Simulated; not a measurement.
**BiPb3N (built on the sites of a database entry of Ca3SbN): phonons up a ladder of methods**

Which level is worth its cost for the vibrations of BiPb3N (built on the sites of a database entry of Ca3SbN)?

Calculated with an electronic-structure code; DFT PBEsol, scalar-relativistic, plane waves, PAW, in the first sound run; inputs show where later runs differ.

The structure was built from a prototype and need not be the compound's stable phase.

### 1. Set-up

It takes space group Pm-3m (No. 221, cubic). The conventional cell has a = 4.357 Å, b = 4.357 Å, c = 4.357 Å, α = 90.00°, β = 90.00°, γ = 90.00°. Nearest to Pb lie 2 Bi at 2.18 Å. Nearest to Bi lie 6 Pb at 2.18 Å. Nearest to N lie 12 Pb at 3.08 Å. Farther neighbours and most contacts between anions are not listed.

### 2. Rough relaxation

The start is far from rest, so a relaxation with loose tolerances brings it close first.

Input file input.yaml:

```yaml
crystal:
  lattice:
    - [4.35695, 0.0, 0.0]
    - [0.0, 4.35695, 0.0]
    - [0.0, 0.0, 4.35695]
  atoms:
    - { symbol: Pb, position: [0.0, 0.5, 0.5] }
    - { symbol: Pb, position: [0.5, 0.0, 0.5] }
    - { symbol: Pb, position: [0.5, 0.5, 0.0] }
    - { symbol: Bi, position: [0.5, 0.5, 0.5] }
    - { symbol: "N", position: [0.0, 0.0, 0.0] }
kpoints:
  mp_grid: { grid: [6, 6, 6] }
hamiltonian:
  xc: pbesol
scf:
  occupations: { method: gaussian, width: 0.1 }
output:
  forces: true
  stress: true
  eigenvalues: true
relax:
  adjacent_minimum: "off"
  f_tol: 0.05
  max_steps: 80
  cell: { stress_tol: 0.5 }
```

Started as:

```
$ dft run input.yaml --threads 4 --pin off --max-ram 14336MiB --backend cpu --events-out ev --progress --plain --runs-dir out
```

Numbers of over 12 decimals in the logs are rounded to 6 here.

Output:

```text
The last accepted step is kept in <dir> (removed where the run ends without a failure and the disk answers)
Engine: dft, aarch64-unknown-linux-gnu
Pseudopotentials: kind: paw
Pseudopotential: Pb, paw, valence charge 14, recommended cutoff 420 eV (normal), Pb.paw
Pseudopotential: Bi, paw, valence charge 15, recommended cutoff 420 eV (normal), Bi.paw
[...]
F+E_penalty+E_count = -47875.90709655 eV   max|allowed force component| = 3.767e-29 eV/Å   (the final SCF, on the basis selected at the relaxed cell)
  cell:  # Å, volume = 202.0337 Å³
    - [5.867791, 0, 0]
    - [0, 5.867791, 0]
    - [0, 0, 5.867791]
  atoms:
    - { symbol: Pb, position: [0, 0.5, 0.5] }
    - { symbol: Pb, position: [0.5, 0, 0.5] }
    - { symbol: Pb, position: [0.5, 0.5, 0] }
    - { symbol: Bi, position: [0.5, 0.5, 0.5] }
    - { symbol: N, position: [0, 0, 0] }
[key lines of the parts left out:]
SCF converged after 7 iterations
Free energy (F): -47875.907097 eV
Fermi energy:    5.165710 eV
P = ⅓ Tr σ = 0.0926 GPa (0.926 kbar)
```

It took 21 s on 4 threads of Arm Neoverse V1, shared host; peak memory 0.6 GiB; 76 s of CPU time.

Relaxation path:

| step | energy less that of the first step (eV) | largest force component (eV/Å) | pressure (GPa) | volume (Å³) |
| --- | --- | --- | --- | --- |
| 1 | 0.0000 | 0.0000 | 188.88 | 82.71 |
| 2 | -11.6877 | 0.0000 | 114.19 | 95.40 |
| 3 | -19.4372 | 0.0000 | 68.58 | 109.34 |
| 4 | -24.3825 | 0.0000 | 38.34 | 124.56 |
| 5 | -27.1788 | 0.0000 | 17.14 | 141.14 |
| 6 | -28.0684 | 0.0000 | 0.39 | 158.10 |
| 7* | -29.6334 | 0.0000 | 12.17 | 158.10 |
| 8 | -30.4384 | 0.0000 | 6.54 | 172.34 |
| 9 | -30.9063 | 0.0000 | 1.35 | 193.38 |
| 10 | -30.9304 | 0.0000 | -0.11 | 202.03 |
| 11* | -30.9795 | 0.0000 | 0.09 | 202.03 |

Relaxation steps marked * repeat the geometry before them on a plane-wave basis chosen anew for their cell, so energy and pressure can jump there.

The run keeps the 48 symmetry operations that it works with, so distortions that break them were not tested.

| cell as run | before | after | change |
| --- | --- | --- | --- |
| a (Å) | 4.357 | 5.868 | +34.7 % |
| b (Å) | 4.357 | 5.868 | +34.7 % |
| c (Å) | 4.357 | 5.868 | +34.7 % |
| volume (Å³/atom) | 16.54 | 40.41 | +144.3 % |

The relaxed structure:

```xyz
5
Lattice="5.8678 0.0000 0.0000 0.0000 5.8678 0.0000 0.0000 0.0000 5.8678" Properties=species:S:1:pos:R:3 pbc="T T T"
Pb    0.0000    2.9339    2.9339
Pb    2.9339    0.0000    2.9339
Pb    2.9339    2.9339    0.0000
Bi    2.9339    2.9339    2.9339
N     0.0000    0.0000    0.0000
```

This step gave:

| Quantity | Value |
| --- | --- |
| pressure | 0.09259 GPa |
| volume per atom | 40.41 Å³ |
| gap on the k-mesh | 0 eV |

In this step the volume went from 16.54 to 40.41 Å³/atom.

### 3. Bringing the structure to rest

Harmonic phonons are second derivatives at a point where the forces vanish, and they are wanted at zero stress, so atoms and cell are relaxed first.

Changes to input.yaml since step 2:

```diff
@@ -2,5 +2,5 @@
   lattice:
-    - [4.35695, 0.0, 0.0]
-    - [0.0, 4.35695, 0.0]
-    - [0.0, 0.0, 4.35695]
+    - [5.8677906675, 0.0, 0.0]
+    - [0.0, 5.8677906675, 0.0]
+    - [0.0, 0.0, 5.8677906675]
   atoms:
@@ -21,6 +21,10 @@
   eigenvalues: true
+  write_density: true
+  write_potential: true
+  elf: true
+  volumetric_format: npy
 relax:
   adjacent_minimum: "off"
-  f_tol: 0.05
+  f_tol: 0.005
   max_steps: 80
-  cell: { stress_tol: 0.5 }
+  cell: { stress_tol: 0.05 }
```

Output:

```text
[...]
Crystal: 5 atoms, lattice volume = 202.034 Å³
Basis set: ecut = 420 eV, 3911 PW (Γ), exchange–correlation on 80×80×80 points (8 copies of the dense FFT grid, shifted against one another)
Bands: 38, of which v1, the nominal top of the filled ones, is band 31 counted from 1 (30 counted from 0)
Symmetry: 48 space group operations
[...]
k-points: 20 of 216
[...]
SCF iter   1: F=—  HF=-47875.909668 eV  |F-HF|=—  |Δ(HF+E_count)|=         —  Δρ=2.90e-3  dr2=3.16e-2  ethr=1.77e-3  ⟨swp⟩=10.3  Hψ=3640  notcnv=0
[...]
SCF iter   7: F=-47875.907097 eV  HF=-47875.907097 eV  |F-HF|=1.40e-8  |Δ(HF+E_count)|=   6.96e-8  Δρ=2.13e-6  dr2=2.28e-8  ethr=1.61e-10  ⟨swp⟩=15.1  Hψ=5931  notcnv=0
SCF 1 converged in 7 iterations: F = -47875.907097 eV  dr2 = 2.28e-8
[...]
relax step   1: F+E_penalty+E_count = -47875.90709654 eV  Δ(F+E_penalty+E_count) = +0.000e0 eV  max|allowed force component| = 2.193e-28 eV/Å  Δτ_max = 0.0000 Å  P = +0.093 GPa  Ω = 202.034 Å³  (7 SCF iters, dr2 threshold 1.00e-7 eV, accepted)
Crystal: 5 atoms, lattice volume = 202.671 Å³
[...]
SCF iter   6: F=-47875.907049 eV  HF=-47875.907049 eV  |F-HF|=3.64e-11  |Δ(HF+E_count)|=   2.28e-9  Δρ=1.99e-7  dr2=1.24e-10  ethr=3.46e-11  ⟨swp⟩=8.0  Hψ=4386  notcnv=0
SCF 2 converged in 6 iterations: F = -47875.907049 eV  dr2 = 1.24e-10
relax step   2: F+E_penalty+E_count = -47875.90704863 eV  Δ(F+E_penalty+E_count) = +4.790e-5 eV  max|allowed force component| = 2.741e-29 eV/Å  Δτ_max = 0.0000 Å  P = +0.004 GPa  Ω = 202.671 Å³  energy of the carried Pulay correction = -2.387e-4 eV  (6 SCF iters, dr2 threshold 2.15e-8 eV, accepted)
[...]
SCF iter   1: F=—  HF=-47875.907241 eV  |F-HF|=—  |Δ(HF+E_count)|=         —  Δρ=1.39e-5  dr2=8.11e-8  ethr=1.42e-6  ⟨swp⟩=3.0  Hψ=5407  notcnv=0
eigensolver tolerance schedule: the retry pair's looser diagonalisation over-reported the residual by 10882.25 of it (diagonalisation noise at an unbounded share of the residual, at the tolerance the schedule requests for it); recorded, not acted on — ethr = c·dr2/N_el stays at c = 1.0e-1
[...]
SCF iter   2: F=—  HF=-47875.907265 eV  |F-HF|=—  |Δ(HF+E_count)|=   2.39e-5  Δρ=6.96e-6  dr2=1.53e-7  ethr=1.31e-10  ⟨swp⟩=3.8  Hψ=2048  notcnv=0
[...]
SCF iter   5: F=-47875.907265 eV  HF=-47875.907265 eV  |F-HF|=3.64e-11  |Δ(HF+E_count)|=  1.46e-11  Δρ=1.50e-7  dr2=4.42e-11  ethr=1.00e-12  ⟨swp⟩=8.4  Hψ=4359  notcnv=0
SCF 3 converged in 5 iterations: F = -47875.907265 eV  dr2 = 4.42e-11
relax step   3: F+E_penalty+E_count = -47875.90726541 eV  Δ(F+E_penalty+E_count) = -2.168e-4 eV  max|allowed force component| = 6.638e-29 eV/Å  Δτ_max = 0.0000 Å  P = +0.005 GPa  Ω = 202.671 Å³  stress off target by 5.15e-3 GPa  SCF on the basis re-selected at this cell (its energy is not comparable with the rows above)  (5 SCF iters)
[...]
SCF converged after 5 iterations
Free energy (F): -47875.907265 eV
[...]
Internal energy: -47875.889564 eV  (E = F + TS)
E sigma→0 (E₀):  -47875.898415 eV
Entropy (-TS):   -0.017702 eV (-3.540 meV/atom)
Fermi energy:    5.137160 eV
[...]
--- Stress (GPa, compression-positive) ---
        0.005153       0.000000       0.000000
        0.000000       0.005153      -0.000000
        0.000000      -0.000000       0.005153
  P = ⅓ Tr σ = 0.0052 GPa (0.052 kbar)
--- Band table (eV; the first three rows and the last of 20) ---
  k-point 0: bands = [... 27 lower, 0.8709, 4.8279, 4.8279, 4.8279, 6.4190, 6.4190, 6.4190, 6.9177, ... 3 higher]
  k-point 1: bands = [... 27 lower, 1.7803, 4.8040, 4.8040, 4.8877, 6.2369, 6.2597, 6.2597, 6.5946, ... 3 higher]
  k-point 2: bands = [... 27 lower, 3.4805, 4.7069, 4.7069, 5.0517, 5.9355, 6.0289, 6.0289, 6.1663, ... 3 higher]
  k-point 19: bands = [... 27 lower, 3.3907, 5.6470, 5.6470, 5.6470, 6.1566, 6.1566, 6.1566, 6.7510, ... 3 higher]
--- Relaxed structure (2 steps of the walk, 2 accepted, 1 SCFs on fresh bases) ---
[...]
cell:  # Å, volume = 202.6707 Å³
    - [5.873951, 0, 0]
    - [0, 5.873951, 0.0]
    - [0, 0.0, 5.873951]
  atoms:
    - { symbol: Pb, position: [0, 0.5, 0.5] }
    - { symbol: Pb, position: [0.5, 0, 0.5] }
    - { symbol: Pb, position: [0.5, 0.5, 0] }
    - { symbol: Bi, position: [0.5, 0.5, 0.5] }
    - { symbol: N, position: [0, 0, 0] }
```

Elapsed: 9.3 s, on 4 threads; peak memory 0.6 GiB; 33 s of CPU time.

The steps of the relaxation:

| step | energy less that of the first step (eV) | largest force component (eV/Å) | pressure (GPa) | volume (Å³) |
| --- | --- | --- | --- | --- |
| 1 | 0.0000 | 0.0000 | 0.09 | 202.03 |
| 2 | 0.0000 | 0.0000 | 0.00 | 202.67 |
| 3* | -0.0002 | 0.0000 | 0.01 | 202.67 |

Relaxation steps marked * repeat the geometry before them on a plane-wave basis chosen anew for their cell, so energy and pressure can jump there.

The run keeps the 48 symmetry operations that it works with, so distortions that break them were not tested.

| conventional cell, symmetrised | before | after | change |
| --- | --- | --- | --- |
| a (Å) | 5.868 | 5.874 | +0.1 % |
| b (Å) | 5.868 | 5.874 | +0.1 % |
| c (Å) | 5.868 | 5.874 | +0.1 % |
| volume (Å³/atom) | 40.41 | 40.53 | +0.3 % |

The relaxed structure:

```xyz
5
Lattice="5.8740 0.0000 0.0000 0.0000 5.8740 0.0000 0.0000 0.0000 5.8740" Properties=species:S:1:pos:R:3 pbc="T T T"
Pb    0.0000    2.9370    2.9370
Pb    2.9370    0.0000    2.9370
Pb    2.9370    2.9370    0.0000
Bi    2.9370    2.9370    2.9370
N     0.0000    0.0000    0.0000
```

Numbers from this step:

```
pressure        : 0.005153 GPa
volume per atom : 40.53 Å³
```

Valence density in the ac plane at fractional y = 0.500, with atoms of Pb and Bi within 0.2 Å of it. It is the smooth field of the valence electrons, not physical close to the nuclei.

Ten even steps from '0' (0.01 × 1e0 e/Å³) to '9' (9.07 × 1e0 e/Å³), each cell a mean:
```
0000002674100000
0000001231000000
0000000000000000
0000000000000000
0000000000000000
1100000111000001
5310002453100014
9510003785100037
7410002674100026
3100001232000012
0000000000000000
0000000000000000
0000000000000000
0000000111000000
0000001453100000
0000003795100000
```
Columns run along a (5.9 Å), rows up along c (5.9 Å). Atoms in or near the plane, at fractional coordinates: Pb at (0.00, 0.50), Pb at (0.50, 0.00), Bi at (0.50, 0.50).

ELF in the ac plane at fractional y = 0.500, with atoms of Pb and Bi within 0.2 Å of it. It is the smooth field of the valence electrons, not physical close to the nuclei.

Ten even steps from '_' (0.00) to '@' (0.43), each cell a mean:
```
....::==##@@##..__==@@%%**--....
......--**%%@@##**%%@@##++::....
----::::==**%%%%%%%%##++--::::--
****==--==++##%%%%##**++----++**
%%%%##++++##%%@@@@@@%%**++++##%%
@@@@%%####@@@@@@@@@@@@%%**##@@@@
::**@@##%%@@@@++--##@@@@##%%%%==
__::%%%%%%@@##::==--@@@@%%%%**__
__==%%%%%%@@%%::::++@@@@%%%%##..
**%%@@####@@@@%%##@@@@%%##%%@@##
@@@@##****%%@@@@@@@@@@##++**%%@@
####++====**##%%%%%%##++====**##
++==--::==**##%%%%####++--::--==
::::::--++##@@%%%%@@%%##==::..::
....::==##@@%%==::**@@%%**--....
....::++##@@**____::@@%%**--....
```
Columns run along a (5.9 Å), rows up along c (5.9 Å). Atoms in or near the plane, at fractional coordinates: Pb at (0.00, 0.50), Pb at (0.50, 0.00), Bi at (0.50, 0.50).

Electrostatic potential energy in the ac plane at fractional y = 0.500, with atoms of Pb and Bi within 0.2 Å of it. With pseudopotentials it is smooth inside the atoms' cores, unlike the true potential.

Values in eV, 16 rows by 16 columns, each cell a mean:
```
  9   9   9   7   4 -10 -35 -30 -25 -35 -26  -1   6   8   9   9
  9   9   9   8   5  -2 -21 -35 -36 -31 -11   3   7   8   9   9
  8   8   8   8   7   4  -2 -11 -13  -7   1   5   7   8   8   8
  6   6   7   8   7   6   4   1   1   2   5   7   7   7   7   6
 -3   0   4   6   6   5   2  -2  -4  -1   3   6   7   5   3  -1
-29 -20  -4   4   5   1 -10 -26 -31 -18  -4   3   5   1 -11 -26
-33 -36 -20   0   2  -6 -34 -63 -67 -53 -18  -1   2  -7 -31 -35
-19 -33 -29  -4   0 -12 -53 -68 -68 -67 -31  -4   1 -13 -36 -25
-25 -35 -26  -2   1 -10 -46 -68 -68 -63 -26  -2   1 -11 -35 -30
-36 -31 -11   2   3  -2 -19 -46 -53 -34 -10   2   4  -2 -21 -35
-13  -6   1   5   6   3  -2 -10 -12  -6   1   5   6   4  -2 -10
  3   4   6   7   7   6   3   1   0   2   5   6   7   7   5   4
  7   8   8   8   7   5   2  -2  -4   0   4   6   8   8   8   7
  9   9   9   8   6   1 -11 -26 -29 -20  -4   4   7   8   9   9
  9   9   9   8   4  -6 -31 -35 -33 -36 -20   0   6   8   9   9
  9   9   9   7   3 -13 -36 -25 -19 -33 -29  -3   6   8   9   9
```
Columns run along a (5.9 Å; values clipped at the 3rd and 97th percentile), rows up along c (5.9 Å). Atoms in or near the plane, at fractional coordinates: Pb at (0.00, 0.50), Pb at (0.50, 0.00), Bi at (0.50, 0.50).

In this step the volume went from 40.41 to 40.53 Å³/atom.

### 4. Relaxing to small forces for the phonons

Phonons need a cell at rest on their own settings, so the relaxation is repeated with tight tolerances on forces and stress, using the mesh and the filling of the phonon run that follows.

Input file input.yaml:

```yaml
crystal:
  lattice:
    - [5.873950655, 0.0, 0.0]
    - [0.0, 5.873950655, 0.0]
    - [0.0, 0.0, 5.873950655]
  atoms:
    - { symbol: Pb, position: [0.0, 0.5, 0.5] }
    - { symbol: Pb, position: [0.5, 0.0, 0.5] }
    - { symbol: Pb, position: [0.5, 0.5, 0.0] }
    - { symbol: Bi, position: [0.5, 0.5, 0.5] }
    - { symbol: "N", position: [0.0, 0.0, 0.0] }
kpoints:
  mp_grid: { grid: [6, 6, 6] }
hamiltonian:
  xc: pbesol
scf:
  occupations: { method: methfessel_paxton, width: 0.2 }
output:
  forces: true
  stress: true
  eigenvalues: true
relax:
  adjacent_minimum: "off"
  f_tol: 0.001
  max_steps: 60
  cell: { stress_tol: 0.01 }
```

Output:

```text
[...]
Crystal: 5 atoms, lattice volume = 202.671 Å³
Basis set: ecut = 420 eV, 3911 PW (Γ), exchange–correlation on 80×80×80 points (8 copies of the dense FFT grid, shifted against one another)
Bands: 38, of which v1, the nominal top of the filled ones, is band 31 counted from 1 (30 counted from 0)
Symmetry: 48 space group operations
[...]
k-points: 20 of 216
[...]
--- Relaxed structure (2 steps of the walk, 2 accepted, 1 SCFs on fresh bases) ---
[...]
cell:  # Å, volume = 202.5207 Å³
    - [5.872501, 0, 0.0]
    - [0, 5.872501, 0.0]
    - [0.0, 0.0, 5.872501]
  atoms:
    - { symbol: Pb, position: [0, 0.5, 0.5] }
    - { symbol: Pb, position: [0.5, 0, 0.5] }
    - { symbol: Pb, position: [0.5, 0.5, 0] }
    - { symbol: Bi, position: [0.5, 0.5, 0.5] }
    - { symbol: N, position: [0, 0, 0] }
[key lines of the parts left out:]
SCF converged after 6 iterations
Free energy (F): -47875.896924 eV
Fermi energy:    5.146580 eV
P = ⅓ Tr σ = -0.0012 GPa (-0.012 kbar)
```

It took 8.4 s on 4 threads; peak memory 0.6 GiB.

Little changed from the start: no atom moved by 0.005 Å and no cell edge by 0.1 %.

This step gave:

```yaml
pressure: -0.001209 GPa
volume_per_atom: 40.50 Å³
```

The forces vanish by symmetry and the pressure is -0.001 GPa, within the tolerances set. The cell now holds 40.50 Å³/atom.

### 5. Phonons at this level, cutoff 420 eV, level PBEsol, PAW

Phonons at the base level, against which the other rungs are read.

input.yaml, the sections that differ from step 4:

```yaml
crystal:
  lattice:
    - [5.8725011716, 0.0, 0.0]
    - [0.0, 5.8725011716, 0.0]
    - [0.0, 0.0, 5.8725011716]
  atoms:
    - { symbol: Pb, position: [0.0, 0.5, 0.5] }
    - { symbol: Pb, position: [0.5, 0.0, 0.5] }
    - { symbol: Pb, position: [0.5, 0.5, 0.0] }
    - { symbol: Bi, position: [0.5, 0.5, 0.5] }
    - { symbol: "N", position: [0.0, 0.0, 0.0] }
output:
  eigenvalues: true
phonons:
  method: dfpt
# kpoints, hamiltonian, scf: as in step 4
# relax: removed
```

Output:

```text
zone centre: on kpoints.mp_grid the ground state, and the responses unless they are solved on pairs of k-points, stand on 64 of the mesh's 216 k-points, reduced under 8 symmetry operations, with k and −k counted as one. Each operation leaves every solved displacement unchanged or reverses it
[...]
Crystal: 5 atoms, lattice volume = 202.521 Å³
Basis set: ecut = 420 eV, 3911 PW (Γ), exchange–correlation on 80×80×80 points (8 copies of the dense FFT grid, shifted against one another)
Bands: 38, of which v1, the nominal top of the filled ones, is band 31 counted from 1 (30 counted from 0)
Symmetry: 48 space group operations
k-points: 64 of 216 (irreducible under 8 space group operations)
[...]
SCF iter   1: F=—  HF=-47875.900223 eV  |F-HF|=—  |Δ(HF+E_count)|=         —  Δρ=2.91e-3  dr2=3.69e-2  ethr=1.77e-3  ⟨swp⟩=10.0  Hψ=11360  notcnv=0
[...]
SCF iter  10: F=-47875.896924 eV  HF=-47875.896924 eV  |F-HF|=0.00e0  |Δ(HF+E_count)|=  1.46e-11  S|Δr|=    0.00e0  Δρ=2.28e-8  dr2=1.41e-12  ethr=1.00e-12  ⟨swp⟩=8.7  Hψ=13135  notcnv=0
SCF 1 converged in 10 iterations: F = -47875.896924 eV  dr2 = 1.41e-12
[...]
DFPT response loops at Γ: preconditioner auto → Kerker (q_TF=auto, 2.240 Å⁻¹) (partly filled bands, converged f_vac=0.024); β = 1.00, the filter's whole step (`scf.mixing.beta` (0.50) is not read by the response loops under this deck's `scf.mixing.preconditioner`; to damp them name `kerker` or `kerker_dos`, under which they read `scf.mixing.beta`, and type it under 1.00, their step now; both keys bind the ground state too); Broyden in place of MSR1
SCF converged after 10 iterations
[...]
Free energy (F): -47875.896924 eV
[...]
Internal energy: -47875.907824 eV  (E = F + TS)
E sigma→0 (E₀):  -47875.899649 eV
Entropy (-TS):   0.010900 eV (2.180 meV/atom)
Fermi energy:    5.146580 eV
[...]
--- Band table (eV; the first three rows and the last of 64) ---
  k-point 0: bands = [... 27 lower, 0.8727, 4.8356, 4.8356, 4.8356, 6.4257, 6.4257, 6.4257, 6.9254, ... 3 higher]
  k-point 1: bands = [... 27 lower, 1.7838, 4.8116, 4.8116, 4.8955, 6.2435, 6.2664, 6.2664, 6.6021, ... 3 higher]
  k-point 2: bands = [... 27 lower, 3.4859, 4.7142, 4.7142, 5.0600, 5.9418, 6.0359, 6.0359, 6.1731, ... 3 higher]
  k-point 63: bands = [... 27 lower, 3.3956, 5.6554, 5.6554, 5.6554, 6.1638, 6.1638, 6.1638, 6.7576, ... 3 higher]
--- Phonons (Γ-DFPT): 4 representative perturbations + reference, on 64 of 216 k-points (Σ response iterations 12) ---
  k mesh reduced under 8 symmetry operations, with k and −k counted as one. Each operation leaves every solved displacement unchanged or reverses it
  ASR residual: 2.643e-5 → 0.000e0 eV/Å²; symmetrization residual: 7.278e-6 eV/Å²
  ASR residual per site (eV/Å²): 2.64e-5 2.64e-5 2.64e-5 1.88e-5 2.40e-5
  Γ frequencies (cm⁻¹): -179.30 -179.30 -179.30 -49.80 -49.80 -49.80 -48.09 -48.09 -48.09 0.00 0.00 0.00 153.55 153.55 153.55
  non-analytic LO–TO correction: not included (Born effective charges unavailable; polar crystals: no LO–TO splitting at Γ)
```

Wall time 68 s (4 threads); peak memory 2 GiB; 4.4 min of CPU time.

The column dr2 measures how far the density is from self-consistency, as an energy; F and HF (Harris–Foulkes) agree once it is small.

This step gave:

| Quantity | Value |
| --- | --- |
| sum-rule residual before enforcement | 2.64e-5 eV/Å² |
| point group | m-3m |
| highest optical mode at the zone centre (no LO-TO term) | 153.6 cm⁻¹ |
| lowest optical zone-centre mode | -179.3 cm⁻¹ |

Patterns of degenerate modes are one choice out of their space. Modes at Γ, with each element's share of the kinetic energy (negative means imaginary):

| mode | frequency (cm⁻¹) | symmetry | Pb % | Bi % | N % |
| --- | --- | --- | --- | --- | --- |
| 1 | -179.3 | T1u | 6 | 0 | 94 |
| 2 | -179.3 | T1u | 6 | 0 | 94 |
| 3 | -179.3 | T1u | 6 | 0 | 94 |
| 4 | -49.8 | T2u | 100 | 0 | 0 |
| 5 | -49.8 | T2u | 100 | 0 | 0 |
| 6 | -49.8 | T2u | 100 | 0 | 0 |
| 7 | -48.1 | T1u | 66 | 30 | 4 |
| 8 | -48.1 | T1u | 66 | 30 | 4 |
| 9 | -48.1 | T1u | 66 | 30 | 4 |
| 10 | 0.0 | acoustic | 74 | 25 | 2 |
| 11 | 0.0 | acoustic | 74 | 25 | 2 |
| 12 | 0.0 | acoustic | 74 | 25 | 2 |
| 13 | 153.6 | T1u | 55 | 45 | 0 |
| 14 | 153.6 | T1u | 55 | 45 | 0 |
| 15 | 153.6 | T1u | 55 | 45 | 0 |

Displacements in mode 2 (-179.3 cm⁻¹), the largest set to 1:
```
Pb1  0.00  0.01 -0.05
Pb2  0.00  0.00 -0.05
Pb3  0.00  0.01  0.01
Bi4  0.00  0.00  0.01
N5   0.00 -0.12  1.00
```

Displacements in mode 15 (153.6 cm⁻¹), the largest set to 1:
```
Pb1  0.00 -0.01 -0.04
Pb2  0.00  0.20 -0.04
Pb3  0.00 -0.01  1.00
Bi4  0.00 -0.18 -0.90
N5   0.00 -0.02 -0.08
```

Acoustic zeros apart, the lowest mode solved is imaginary, 179.3i cm⁻¹, so the energy falls along it.

(Continued in part 2 of 3.)

[Logs are printed without paths, hosts, clocks, repeated set-up lines and the standing remarks that a program may print on its own settings, such as how far it seeks lower states.]

[Hosts, paths, dates, database ids (printed as entryN), source tags and the programs' standing remarks are cut or masked in the printed files.]
